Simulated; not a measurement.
# Effective band structure of Be10PdCo (Co on 50 % of the Pd sites, one arrangement), part 3 of 5

Aim: the bands of Be10PdCo (Co on 50 % of the Pd sites, one arrangement) unfolded onto the small cell's zone, to see what the second element does to them. Spin–orbit coupling is left out of the bands unless a step names it.

DFT, PBEsol, plane-wave PAW, default files, scalar-relativistic.

So far: The structure; Relaxation; Unfolding onto the small cell.

The structure was built from a prototype and need not be the compound's stable phase.

## (3) Unfolding onto the small cell (continued)

Sums over each group's atoms; a table of it gives point samples, which can step over narrow peaks. DOS of the group against E, zero at the Fermi level; values in states/eV:

```tsv
E (eV)	Pd3: Pd 4d	Co1: Co 3d	Be7: Be 2s	Be5: Be 2s	Be21: Be 2s	Co1: Co 4s	Pd3: Pd 5s
-10.5	0	0	5.0e-5	5.4e-5	2.5e-5	1.4e-5	2.5e-6
-10.0	8.9e-5	1.7e-5	0.207	0.223	0.104	0.0568	0.00955
-9.5	0.00266	4.9e-4	0.526	0.559	0.261	0.144	0.0200
-9.0	0.0123	0.00213	0.666	0.669	0.315	0.180	0.0188
-8.5	0.0436	0.00721	0.896	0.862	0.391	0.223	0.0184
-8.0	0.0672	0.0121	0.685	0.784	0.312	0.199	0.0119
-7.5	0.216	0.0340	1.24	1.39	0.445	0.282	0.0136
-7.0	0.510	0.0669	1.50	1.76	0.575	0.258	0.00798
-6.5	0.808	0.0883	1.64	1.73	0.554	0.167	0.00455
-6.0	1.70	0.157	1.65	1.71	0.893	0.126	0.00300
-5.5	3.10	0.312	1.27	1.28	1.43	0.160	0.00120
-5.0	4.17	0.272	1.16	0.871	0.629	0.332	0.00123
-4.5	7.40	0.308	1.20	0.852	0.183	0.667	9.4e-4
-4.0	3.92	0.534	1.25	0.383	0.232	0.361	3.7e-4
-3.5	6.40	0.995	1.51	1.31	0.349	0.286	6.4e-4
-3.0	2.99	1.51	1.24	1.65	0.353	0.314	1.9e-4
-2.5	2.35	2.33	0.715	1.31	0.417	0.261	2.0e-4
-2.0	1.29	3.55	0.297	0.580	0.357	0.251	1.2e-4
-1.5	0.799	6.26	0.617	0.625	0.179	0.224	2.1e-4
-1.0	0.596	9.21	0.605	0.746	0.219	0.0828	5.6e-4
-0.5	0.376	5.03	0.632	0.520	0.169	0.115	8.7e-4
0.0	0.129	1.34	0.255	0.182	0.0830	0.0631	3.1e-4
0.5	0.0883	0.417	0.0899	0.0703	0.0419	0.0314	7.1e-5
1.0	0.229	1.19	0.156	0.171	0.481	0.0197	1.2e-4
1.5	0.194	0.798	0.156	0.143	0.323	0.0338	1.5e-4
2.0	0.165	0.672	0.195	0.168	0.173	0.0224	9.6e-5
2.5	0.163	0.619	0.378	0.345	0.0810	0.0234	1.1e-4
3.0	0.0715	0.257	0.280	0.232	0.0239	0.00770	2.5e-5
3.5	0.109	0.389	0.423	0.405	0.336	0.0717	7.3e-5
4.0	0.0882	0.298	0.471	0.390	0.522	0.153	1.6e-4
4.5	0.138	0.446	0.730	0.589	0.725	0.145	3.6e-4
5.0	0.127	0.266	0.570	0.606	0.494	0.0675	3.6e-4
5.5	0.0620	0.145	0.522	0.639	0.174	0.0411	7.9e-5
6.0	0.156	0.290	1.25	1.44	0.680	0.334	5.6e-4
6.5	0.0791	0.170	0.631	0.692	0.403	0.172	2.1e-4
7.0	0.0650	0.135	0.609	0.610	0.203	0.107	1.4e-4
```

This run's widths, added to any smearing of the DOS itself: Gaussian 0.35 eV, Lorentzian 0.1 eV plus 0.08 an eV of depth. The intensity by binding energy, zero at the Fermi level; values in % of the maximum within 13 eV:

```tsv
binding energy (eV)	21.2 eV	100 eV	1486.7 eV	9251.7 eV
-1.0	2.00	1.41	1.53	1.29
-0.5	3.31	2.74	2.42	1.92
0.0	19.4	18.3	10.8	7.60
0.5	50.9	64.0	34.3	20.3
1.0	64.9	99.3	52.5	27.5
1.5	59.3	76.1	48.7	33.1
2.0	58.9	50.6	48.7	41.3
2.5	68.7	32.7	53.9	50.2
3.0	81.1	24.4	65.1	62.1
3.5	99.0	19.9	93.8	86.6
4.0	90.0	14.5	92.1	89.8
4.5	95.2	12.4	99.8	99.8
5.0	83.1	11.3	77.3	76.0
5.5	71.6	10.5	54.1	52.6
6.0	59.6	8.78	35.7	36.8
6.5	47.1	7.11	21.7	26.0
7.0	38.4	5.91	14.2	21.1
7.5	31.8	4.94	9.75	18.5
8.0	26.0	4.05	6.86	16.0
8.5	21.3	3.32	4.93	13.1
9.0	16.7	2.60	3.59	10.4
9.5	11.9	1.87	2.57	7.55
10.0	7.11	1.14	1.71	4.55
10.5	3.75	0.624	1.13	2.43
11.0	2.31	0.402	0.841	1.52
11.5	-	0.297	0.674	1.10
```

Maxima picked by a test of local sharpness, so broad peaks and shoulders can be missing; peaks within 0.45 eV of a curve's cut are left out. Valence peaks, by row:

```tsv
photon energy (eV)	binding energy (eV)	height (% of the maximum within 13 eV)	main shell	its share (%)
21.2	4.55	95.49	Pd 4d	70.06
21.2	3.6	100	Pd 4d	63.86
21.2	1	64.97	Co 3d	32.94
100	1.05	100	Co 3d	96.73
1487	4.5	100	Pd 4d	94.24
1487	3.65	97.94	Pd 4d	92.41
1487	1.75	49.18	Co 3d	48.14
1487	1.1	53.29	Co 3d	69.78
9252	4.5	100	Pd 4d	76.1
9252	3.7	90.79	Pd 4d	80.5
```

Shapes are the site's partial DOS without matrix elements, which overweights lines from ligand s bands. The intensity by emission energy less the core level's binding energy, zero at the Fermi level; read off at these points; values in % of the unpolarised maximum:

```tsv
emission energy less the core level's binding energy (eV)	Co L-alpha	Pd L-beta2
-11.750	0.246	4.66
-11.500	0.261	5.01
-11.250	0.277	5.39
-11.000	0.295	5.83
-10.750	0.315	6.32
-10.500	0.337	6.88
-10.250	0.363	7.51
-10.000	0.392	8.24
-9.750	0.427	9.09
-9.500	0.468	10.1
-9.250	0.518	11.2
-9.000	0.579	12.5
-8.750	0.652	14.1
-8.500	0.742	15.9
-8.250	0.852	18.0
-8.000	0.985	20.5
-7.750	1.14	23.4
-7.500	1.33	26.8
-7.250	1.55	30.7
-7.000	1.81	35.3
-6.750	2.13	40.5
-6.500	2.51	46.4
-6.250	2.97	53.0
-6.000	3.54	60.1
-5.750	4.19	67.6
-5.500	4.85	75.2
-5.250	5.43	82.4
-5.000	5.97	89.0
-4.750	6.62	94.3
-4.500	7.59	98.0
-4.250	9.05	99.8
-4.125	10.0	100.0
-4.000	11.1	99.6
-3.750	13.8	97.5
-3.500	16.9	93.6
-3.250	20.5	88.3
-3.000	24.9	82.0
-2.750	30.4	75.2
-2.500	37.6	68.3
-2.250	47.1	61.5
-2.000	59.2	55.1
-1.750	72.6	49.0
-1.500	85.7	43.5
-1.250	96.6	38.5
-1.000	99.3	33.9
-0.750	89.9	29.7
-0.500	71.2	26.0
-0.250	49.7	22.6
0.000	30.2	19.7
0.250	16.8	17.1
0.500	9.79	15.0
0.750	6.47	13.1
1.000	4.71	11.6
1.250	3.63	10.3
```

Sums over each group's atoms; left-over states aren't shared out by site. Site centres, by row:

```tsv
group	element	shell	occupied states	centre of occupied part (eV)	centre up to the window's top (eV)
Co1	Co	4s	2.507	-4.936	-2.983
Co1	Co	3d	16.62	-1.607	-0.937
Pd3	Pd	5s	0.05995	-8.14	-7.888
Pd3	Pd	4d	19	-4.089	-3.771
Be5	Be	2s	10.16	-5.233	-2.858
Be7	Be	2s	10.14	-5.252	-2.896
Be21	Be	2s	4.346	-5.483	-2.123
```

Window up to 7.3 eV. Shell moments, by row:

```tsv
element	shell	occupied states an atom	centre of occupied part (eV)	rms width of occupied part (eV)	centre up to the window's top (eV)	rms width up to the window's top (eV)
Be	2s	1.233	-5.285	2.44	-2.726	4.907
Co	4s	1.253	-4.936	2.465	-2.983	4.568
Co	4p*	0.6446	-2.332	1.792	2.019	3.852
Co	3d	8.311	-1.607	1.152	-0.937	2.012
Pd	5p*	0.6528	-2.385	1.851	1.979	3.889
Pd	4d	9.499	-4.089	1.334	-3.771	2.025
Be	2p*	0.6292	-2.242	1.684	2.09	3.788
```

Shapes are the site's partial DOS without matrix elements, which overweights lines from ligand s bands. Emission peaks, by row:

```tsv
line	energy (eV)	height (%)
Co L-alpha	-1.05	100
Pd L-beta2	-4.15	100
```

The broadened DOS, unweighted empty DOS by E, zero at the Fermi level; read off at these points:

E (eV), broadened DOS, unweighted empty DOS (states/eV/cell) and a bar:
```
    -0.93       0.00 
    -0.53       0.03 
    -0.23       0.49 ##
    -0.03       1.31 #####
     0.17       2.05 #######
     0.47       2.43 #########
     0.88       2.95 ###########
     1.27       3.58 #############
     1.57       4.10 ###############
     1.77       4.21 ###############
     1.98       4.01 ##############
     2.38       4.10 ###############
     2.67       3.66 #############
     3.08       2.67 ##########
     3.38       3.91 ##############
     3.77       5.24 ###################
     4.17       7.60 ###########################
     4.38       8.34 ##############################
     4.47       8.17 #############################
     4.88       7.42 ###########################
     5.28       5.32 ###################
     5.58       5.21 ###################
     5.97       8.17 #############################
     6.08       8.32 ##############################
     6.28       8.09 #############################
     6.67       7.91 ############################
```

Recipe: projected DOS times atomic cross section and asymmetry factor (linear light, 10° from the polarisation), occupied states only, Fermi edge at 20 K, a Lorentzian width of 0.1 eV growing by 0.08 eV per eV of binding energy, and a resolution of 0.35 eV. Curves are cut 10 eV under the photon energy, above any shell that the free atom's threshold puts out of reach, or at the lower edge of the window: 11.2 eV at 21.2 eV, 11.8 eV at 100 eV, 11.8 eV at 1486.7 eV and 11.8 eV at 9251.7 eV. A star in tables and legends marks shells that hold the states left over by the projection (19.4 % of the filled ones), a stand-in for orbitals that the files don't project on. Matrix elements of the solid and inelastic losses aren't modelled, nor non-dipole terms, which matter above 3 keV.

Share of each shell in the spectrum's area (%), by photon energy:

```tsv
shell	21.2 eV	100 eV	1486.7 eV	9251.7 eV
Be 2s	40.1	13.5	3.6	5.7
Co 4s	0.2	0.7	2.7	24.9
Co 3d	7.6	79.4	17.5	4.0
Pd 4d	40.4	5.9	75.6	63.2
Be 2p*	11.3	0.5	0.0	0.0
```

States with weight above 0.08 nearest the zero at Γ of the zone, within the window kept, -8.9 to 2.6 eV (levels that the program groups as degenerate share a row):

```tsv
E (eV)	weight, total	spin
-1.55	0.40	down
-1.55	0.40	up
-0.60	0.17	down
-0.60	0.17	up
0.38	0.68	down
0.38	0.68	up
0.61	1.88	down
0.61	1.88	up
0.88	0.37	down
0.88	0.37	up
```

States with weight above 0.08 nearest the zero at X of the zone, within the window kept, -8.9 to 2.6 eV (levels that the program groups as degenerate share a row):

```tsv
E (eV)	weight, total	spin
-1.55	0.60	down
-1.55	0.60	up
-0.60	0.83	down
-0.60	0.83	up
0.38	0.32	down
0.38	0.32	up
0.61	0.12	down
0.61	0.12	up
0.88	0.63	down
0.88	0.63	up
```

The largest force component on a free atom is 0.011 eV/Å, so the atoms are at rest for these settings too. The starting moments died away, so the state found is non-magnetic. At the Fermi level the DOS is 4.94 states/eV a cell.

Measured cost: 1.8 min on 8 threads of Arm Neoverse N1, shared host (SCF, states at listed k-points, fields at the nuclei and DOS, PBEsol, spin-polarised, Be10CoPd, 24 atoms, k-mesh 6×6×6, cutoff 420 eV).

(Part 3 of 5 ends here.)

[Logs are printed without paths, hosts, clocks, repeated set-up lines and the standing remarks that a program may print on its own settings, such as how far it seeks lower states.]

[Hosts, paths, dates, database ids (printed as entryN), source tags and the programs' standing remarks are cut or masked in the printed files.]

[Maps of the electrostatic potential energy from the program leave out the sawtooth potential of an applied field or a dipole correction, so their vacuum need not be flat; work functions include it.]
